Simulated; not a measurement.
# Al(100) / 2 layers LiH / Al(100): current against voltage, part 2 of 2

How much leaks through the barrier in Al(100) / 2 layers LiH / Al(100)?

unnamed code; plane-wave DFT, PBE+D3(BJ), PAW files; relaxation of a short slab with its lowest layers held (the session's first sound run).

So far. Step 2 (Relaxation of a short slab): The largest force component on a free atom ends at 0.0050 eV/Å, under the tolerance of 0.03, after 16 steps.

## Step 3: The bias sweep

Bulk layers are now laid under and over the relaxed middle, so that the leads repeat exactly. The density is solved on a 7×7 mesh with one point along the slab's normal, since vacuum closes the cell; the transmission takes a finer 18×18 mesh, because tunnelling weighs small parts of the zone. The current is taken at 300 K, and the energy step of 0.036 eV resolves that Fermi function; the density is filled with the wider smearing of 0.1 eV, which the coarser mesh needs. The outer part of each lead acts as a reservoir.

h

This step: plane-wave DFT, PBE, PAW files; density and current solved under bias between two reservoirs (Landauer), middle relaxed in a short slab, bulk layers laid on.

System of this step: Al(100) / 2 layers LiH / Al(100). The cell holds 29 atoms: 25 Al, 2 H and 2 Li. Its edges and angles: a = 2.862 Å, b = 2.862 Å, c = 67.245 Å, α = 90.0°, β = 90.0°, γ = 90.0°. It derives from LiH and Al. Regions: left lead, 13 atoms (13 Al); barrier, 4 atoms (2 H and 2 Li); right lead, 12 atoms (12 Al). Vacuum lies along c.

The input, input.yaml:

```yaml
crystal:
  lattice:
    - [2.862347037, 0.0, 0.0]
    - [0.0, 2.862347037, 0.0]
    - [0.0, 0.0, 67.2447484974]
  atoms:
    - { symbol: Al, position: [0.0, 0.0, 0.1040973482] }
    - { symbol: Al, position: [0.5, 0.5, 0.1341961298] }
    - { symbol: Al, position: [0.0, 0.0, 0.1642949115] }
    - { symbol: Al, position: [0.5, 0.5, 0.1943936931] }
    - { symbol: Al, position: [0.0, 0.0, 0.2244924747] }
    - { symbol: Al, position: [0.5, 0.5, 0.2545912563] }
    - { symbol: Al, position: [0.0, 0.0, 0.2846900379] }
    - { symbol: Al, position: [0.5, 0.5, 0.3147888195] }
    - { symbol: Al, position: [0.0, 0.0, 0.3448876012] }
    - { symbol: Al, position: [0.5, 0.5, 0.3749863828] }
    - { symbol: Al, position: [0.0, 0.0, 0.4050851644] }
    - { symbol: Al, position: [0.5, 0.5, 0.4361045692] }
    - { symbol: Al, position: [0.0, 0.0, 0.466457825] }
    - { symbol: H, position: [0.0, 0.0, 0.4962905054] }
    - { symbol: Li, position: [0.5, 0.5, 0.4979855189] }
    - { symbol: H, position: [0.5, 0.5, 0.5259449828] }
    - { symbol: Li, position: [0.0, 0.0, 0.5294376802] }
    - { symbol: Al, position: [0.5, 0.5, 0.5642660167] }
    - { symbol: Al, position: [0.0, 0.0, 0.5949148356] }
    - { symbol: Al, position: [0.5, 0.5, 0.6250136172] }
    - { symbol: Al, position: [0.0, 0.0, 0.6551123988] }
    - { symbol: Al, position: [0.5, 0.5, 0.6852111805] }
    - { symbol: Al, position: [0.0, 0.0, 0.7153099621] }
    - { symbol: Al, position: [0.5, 0.5, 0.7454087437] }
    - { symbol: Al, position: [0.0, 0.0, 0.7755075253] }
    - { symbol: Al, position: [0.5, 0.5, 0.8056063069] }
    - { symbol: Al, position: [0.0, 0.0, 0.8357050885] }
    - { symbol: Al, position: [0.5, 0.5, 0.8658038702] }
    - { symbol: Al, position: [0.0, 0.0, 0.8959026518] }
kpoints:
  mp_grid: { grid: [7, 7, 1] }
hamiltonian:
  xc: pbe
scf:
  occupations: { method: fermi_dirac, width: 0.1 }
  max_iter: 80
output:
  current_voltage:
    leads: [[4, 6], [23, 25]]
    bias: [0.25, 0.5, 1.0]
    kmesh: [18, 18]
    de: 0.036
    electrode_ends: [12, 17]
  write_potential: true
  write_density: true
  volumetric_format: npy
  elf: true
```

Command:

```
$ dft run input.yaml --threads 8 --pin off --max-ram 14336MiB --backend cpu --events-out ev --progress --plain --runs-dir out
```

Numbers of over 12 decimals in the logs are rounded to 6 here.

The log of the run:

```text
[...]
Crystal: 29 atoms, lattice volume = 550.938 Å³
Basis set: ecut = 420 eV, 10765 PW (Γ)
Bands: 71, of which v1, the nominal top of the filled ones, is band 42 counted from 1 (41 counted from 0)
Symmetry: 8 space group operations
[...]
k-points: 10 of 49
[...]
SCF iter   1: F=—  HF=-13878.969014 eV  |F-HF|=—  |Δ(HF+E_count)|=         —  Δρ=3.32e-3  dr2=2.24e1  ethr=1.77e-3  ⟨swp⟩=12.4  Hψ=4683  notcnv=0  defer=34
[...]
SCF iter   7: F=-13878.862420 eV  HF=-13878.862420 eV  |F-HF|=2.18e-8  |Δ(HF+E_count)|=   1.65e-9  Δρ=1.11e-6  dr2=3.42e-8  ethr=1.20e-10  ⟨swp⟩=31.1  Hψ=4064  notcnv=0
SCF 1 converged in 7 iterations: F = -13878.862420 eV  dr2 = 3.42e-8
[...]
bias +0 V, iteration  1: dr2 4.21e-2 eV, mean Fermi level 5.3542 eV
bias +0 V, iteration  2: dr2 6.66e-4 eV, mean Fermi level 5.3494 eV
bias +0 V, iteration  3: dr2 7.97e-5 eV, mean Fermi level 5.3490 eV
bias +0 V, iteration  4: dr2 4.36e-6 eV, mean Fermi level 5.3488 eV
bias +0 V, iteration  5: dr2 2.55e-7 eV, mean Fermi level 5.3486 eV
bias +0 V, iteration  6: dr2 8.72e-9 eV, mean Fermi level 5.3486 eV
bias +0.25 V, iteration  1: dr2 2.40e1 eV, mean Fermi level 5.3442 eV
bias +0.25 V, iteration  2: dr2 1.34e0 eV, mean Fermi level 5.3452 eV
bias +0.25 V, iteration  3: dr2 1.07e-2 eV, mean Fermi level 5.3451 eV
bias +0.25 V, iteration  4: dr2 3.72e-5 eV, mean Fermi level 5.3447 eV
bias +0.25 V, iteration  5: dr2 7.04e-6 eV, mean Fermi level 5.3447 eV
bias +0.25 V, iteration  6: dr2 9.70e-7 eV, mean Fermi level 5.3447 eV
bias +0.25 V, iteration  7: dr2 7.91e-8 eV, mean Fermi level 5.3447 eV
bias +0.5 V, iteration  1: dr2 7.57e-3 eV, mean Fermi level 5.3421 eV
bias +0.5 V, iteration  2: dr2 4.43e-4 eV, mean Fermi level 5.3424 eV
bias +0.5 V, iteration  3: dr2 1.53e-5 eV, mean Fermi level 5.3425 eV
bias +0.5 V, iteration  4: dr2 2.21e-7 eV, mean Fermi level 5.3425 eV
bias +0.5 V, iteration  5: dr2 6.32e-8 eV, mean Fermi level 5.3425 eV
bias +1 V, iteration  1: dr2 3.05e-2 eV, mean Fermi level 5.3398 eV
bias +1 V, iteration  2: dr2 3.02e-3 eV, mean Fermi level 5.3402 eV
bias +1 V, iteration  3: dr2 3.86e-5 eV, mean Fermi level 5.3405 eV
bias +1 V, iteration  4: dr2 1.19e-6 eV, mean Fermi level 5.3406 eV
bias +1 V, iteration  5: dr2 3.02e-7 eV, mean Fermi level 5.3406 eV
bias +1 V, iteration  6: dr2 2.64e-8 eV, mean Fermi level 5.3406 eV
transmission: 211 of 2035 steps passed
transmission: 407 of 2035 steps passed
[...]
transmission: 2035 of 2035 steps passed
[...]
SCF converged after 7 iterations
Free energy (F): -13878.862420 eV
[...]
Internal energy: -13878.550397 eV  (E = F + TS)
E sigma→0 (E₀):  -13878.706408 eV
Entropy (-TS):   -0.312023 eV (-10.759 meV/atom)
Fermi energy:    5.359405 eV
[...]
--- Band table (eV; the first three rows and the last of 10) ---
  k-point 0: bands = [... 38 lower, 8.7246, 9.4249, 9.4742, 10.3481, 10.3974, 10.6095, 10.6255, 10.7877, ... 25 higher]
  k-point 1: bands = [... 38 lower, 7.1638, 7.2758, 7.3445, 7.6537, 7.6699, 7.7603, 7.9371, 8.0717, ... 25 higher]
  k-point 2: bands = [... 38 lower, 4.3656, 4.5657, 4.7155, 4.9242, 5.1497, 5.4859, 5.8280, 6.0954, ... 25 higher]
  k-point 9: bands = [... 38 lower, 4.5252, 4.7198, 4.7671, 4.7933, 5.1653, 5.2092, 5.2545, 5.4068, ... 25 higher]
--- Current–voltage curve ---
  leads      : [4, 6] from 7.00 to 27.24 and [23, 25] from 40.00 to 60.24 Å, reservoirs outside 19.88 and 47.36
  electrodes : end at 31.37 and 37.94 Å
  density    : 124 bands, filled at a thermal energy of 1.000e-1 eV; current at 300 K
  bias (V)   current (A)   every other point   every other energy   edges, levels   drop (V)   electrons moved   misfit (meV)   iterations
        +0      0.0000e0            0.0000e0             0.0000e0        0.0000e0     +0.000            0.00e0           22.3   6
     +0.25     1.9491e-6           2.0105e-6            1.9603e-6      6.2958e-11     +0.220           3.60e-3           22.6   7
      +0.5     4.1701e-6           4.2185e-6            4.1772e-6       3.8368e-9     +0.450           7.09e-3           25.2   5
        +1     9.5940e-6           8.3217e-6            9.6231e-6      2.4907e-10     +0.912           1.41e-2           34.8   6
  At 0 V the conductance is 7.9985e-6 S, 9.7626e13 S/m².
```

Wall time 3.9 min (8 threads of Arm Neoverse V1, shared host); peak memory 2.9 GiB.

In the SCF lines HF is the Harris–Foulkes energy and dr2 the Hartree energy of the density residual, in eV; the loop may stop once dr2 is under the threshold and the program's other checks hold. Hψ counts applications of the Hamiltonian.

Numbers from this step:

- free energy: -13878.8624 eV
- energy at zero smearing: -13878.7064 eV
- Fermi energy: 5.359 eV
- conductance at 0 V: 9.76e13 S/m²
- conductance at 0 V per cell: 0.1032 G₀
- current at 0.25 V: 1.95e-6 A
- voltage drop at 0.25 V: 0.2205 V
- current at 0.5 V: 4.17e-6 A
- voltage drop at 0.5 V: 0.4498 V
- current at 1 V: 9.59e-6 A
- voltage drop at 1 V: 0.9124 V
- cell area: 8.193 Å²
- I/V at the lowest positive bias, per cell: 0.1006 G₀

Cell area 8.193 Å². Current through one cell, I against bias:

```csv
bias (V),"current through one cell, I (μA)"
0.000,0
0.250,1.95
0.500,4.17
1.000,9.59
```

Curves for up to five of the biases; the window between the two Fermi levels is ±V/2. Transmission per spin, zone mean against energy, zero at the mean Fermi level; read off at these points:

```csv
energy (eV),0 V,0.25 V,0.5 V,1 V
-0.792,-,-,-,0.0389
-0.720,-,-,-,0.0398
-0.648,-,-,-,0.0473
-0.540,-,-,0.0768,0.0601
-0.468,-,-,0.0759,0.0782
-0.396,-,0.0835,0.0848,0.0996
-0.324,-,0.0907,0.0894,0.106
-0.252,0.0919,0.0994,0.0972,0.112
-0.144,0.0873,0.0961,0.108,0.110
-0.072,0.0958,0.0958,0.104,0.126
0.000,0.103,0.0958,0.102,0.145
0.072,0.115,0.101,0.102,0.152
0.144,0.121,0.123,0.105,0.133
0.252,0.121,0.120,0.136,0.134
0.324,-,0.121,0.136,0.134
0.396,-,0.136,0.130,0.138
0.468,-,-,0.137,0.141
0.540,-,-,0.143,0.143
0.648,-,-,-,0.173
0.720,-,-,-,0.169
0.792,-,-,-,0.166
```

The open channels of the leads at 0 V, zone mean by energy, zero at the Fermi level:

```csv
energy (eV),channels left,channels right
-0.288,1.53,1.53
-0.252,1.53,1.53
-0.216,1.53,1.56
-0.180,1.55,1.55
-0.144,1.55,1.58
-0.108,1.58,1.58
-0.072,1.56,1.56
-0.036,1.66,1.68
0.000,1.71,1.71
0.036,1.73,1.73
0.072,1.71,1.69
0.108,1.71,1.71
0.144,1.71,1.71
0.180,1.68,1.68
0.216,1.70,1.75
0.252,1.77,1.77
0.288,1.80,1.80
```

Table of Hartree potential energy less that at 0 V, planar mean by z:

```csv
z (Å),0.25 V (eV),0.5 V (eV),1 V (eV)
0.0,-0.00583,-0.0151,-0.0323
2.5,0.0525,0.103,0.208
5.0,0.108,0.216,0.436
7.5,0.120,0.242,0.488
10.0,0.119,0.240,0.485
12.5,0.117,0.236,0.475
15.0,0.115,0.231,0.465
17.5,0.111,0.225,0.453
20.0,0.110,0.224,0.451
22.5,0.110,0.226,0.458
25.0,0.108,0.221,0.444
27.5,0.104,0.208,0.413
30.0,0.109,0.217,0.430
32.5,0.0969,0.192,0.384
35.0,-0.0266,-0.0552,-0.119
37.5,-0.122,-0.244,-0.494
40.0,-0.114,-0.229,-0.461
42.5,-0.111,-0.227,-0.463
45.0,-0.109,-0.226,-0.463
47.5,-0.111,-0.225,-0.458
50.0,-0.117,-0.234,-0.468
52.5,-0.125,-0.248,-0.492
55.0,-0.129,-0.255,-0.504
57.5,-0.127,-0.252,-0.498
60.0,-0.128,-0.253,-0.499
62.5,-0.112,-0.227,-0.461
65.0,-0.0577,-0.120,-0.247
```

ELF in the ca plane at fractional y = 0.000, with atoms of Al and H and Li within 0.2 Å of it. It is the smooth field of the valence electrons, not physical close to the nuclei.

Ten even steps from '0' (0.29 × 1e-1) to '9' (9.98 × 1e-1), each cell a mean:
```
22234301036999970179401322234200044322343000
33345532344799840001002444445532355433455323
55555667653345310000013566555666665555556656
56655567752110000000014677655566555555555666
55555567753222110000014676655666655555556666
44445655544578620000003555445654565444456545
32334410135899960045102333334310145322354101
21234202037999970299601222234102034322342020
```
Columns run along c (16.0 Å, from fractional 0.43 to 0.67 of the cell), rows up along a (2.9 Å). Atoms in or near the plane, at fractional coordinates: Al at (0.47, 0.00), H at (0.50, 0.00), Li at (0.53, 0.00), Al at (0.59, 0.00), Al at (0.66, 0.00).

Electrostatic potential energy in the ca plane at fractional y = 0.000, with atoms of Al and H and Li within 0.2 Å of it. With pseudopotentials it is smooth inside the atoms' cores, unlike the true potential.

Values in units of 1e0 eV, 5 rows by 16 columns, each cell a mean:
```
 7.1  2.6 -8.5 -6.2 -1.5  4.8 -5.8 -5.4  7.0  7.2 -3.9 -8.2  0.0  6.9 -2.9 -8.2
 5.7  5.4 -2.8  1.9  6.3  6.8  4.7  4.7  6.7  5.8  3.4 -3.6  4.7  5.4  3.7 -3.8
 5.0  6.0  4.2  5.4  6.3  6.7  6.5  6.5  6.4  5.0  5.9  3.7  5.9  4.7  5.8  3.6
 6.3  4.7 -7.7 -1.4  5.8  6.6  1.8  2.0  6.9  6.3  0.8 -8.7  3.4  6.0  1.5 -8.9
 7.3  1.7 -5.7 -6.6 -5.9  3.1 -7.9 -7.4  7.0  7.3 -4.8 -4.7 -1.2  7.2 -4.0 -4.5
```
Columns run along c (16.0 Å, from fractional 0.43 to 0.67 of the cell; values clipped at the 3rd and 97th percentile), rows up along a (2.9 Å). Atoms in or near the plane, at fractional coordinates: Al at (0.47, 0.00), H at (0.50, 0.00), Li at (0.53, 0.00), Al at (0.59, 0.00), Al at (0.66, 0.00).

Valence density in the ca plane at fractional y = 0.000, with atoms of Al and H and Li within 0.2 Å of it. It is the smooth field of the valence electrons, not physical close to the nuclei.

Ten steps, logarithmic in the rise over the least value, from '0' (0.1 e/Å³) to '9' (6.8 e/Å³), each cell a mean:
```
11112210122355310388500011112210122111122101
11122221222233210033100111122221222211222212
22222222221111000000000122222222222222222222
22222222211000000000000122222222222222222222
22222222211100000000000122222222222222222222
22222222221222100011000112222222222222222222
11112211122344310167300011112211122111122111
11112200023466410499600011112100022111122000
```
Columns run along c (16.0 Å, from fractional 0.43 to 0.67 of the cell), rows up along a (2.9 Å). Atoms in or near the plane, at fractional coordinates: Al at (0.47, 0.00), H at (0.50, 0.00), Li at (0.53, 0.00), Al at (0.59, 0.00), Al at (0.66, 0.00).

The biased cycles converged, and the potential of a lead differs from one period to the next by at most 35 meV, within some hundredths of an eV as wanted.

By hand: at 1 V the transmission averages 0.124 per spin between −V/2 and V/2, so I ≈ G0 T V = 7.748×10⁻⁵ S × 0.124 × 1 V = 9.6e-6 A, against 9.6e-6 A from the program's sum.

## Step 4: Differences of the sweep

e

This step: plane-wave DFT, PBE, PAW files; density and current solved under bias between two reservoirs (Landauer), differences of the sweep.

dI/dV by differences against bias:

```csv
bias (V),dI/dV by differences (G0 a cell)
0.125,0.101
0.375,0.115
0.750,0.140
```

## Step 5: Summary of results

```yaml
conductance_at_0_v: 9.8e13 S/m²
current_density_at_0p25_v: 2.38e13 A/m²
current_density_at_0p5_v: 5.09e13 A/m²
current_density_at_1_v: 1.17e14 A/m²
voltage_drop_at_1_v: 0.912 V
```

What this shows: The junction passes 1.2e14 A/m² at 1 V and has a conductance of 9.8e13 S/m² at 0 V. With 0.10 G0 per surface cell the junction lies between tunnelling and contact. 91.2 % of the bias falls between the cuts in the two leads at 1 V, the rest at the reservoirs. I/V changes by a factor of 1.2 from 0.25 to 1 V: the curve is superlinear. On every other k-point the current differs by up to 13 % (at 1 V), so the mesh isn't converged. So thin a layer is no tunnel barrier yet. The LiH is strained by -0.86 % in plane.

[Logs are printed without paths, hosts, clocks, repeated set-up lines and the standing remarks that a program may print on its own settings, such as how far it seeks lower states.]

[Hosts, paths, dates, database ids (printed as entryN), source tags and the programs' standing remarks are cut or masked in the printed files.]
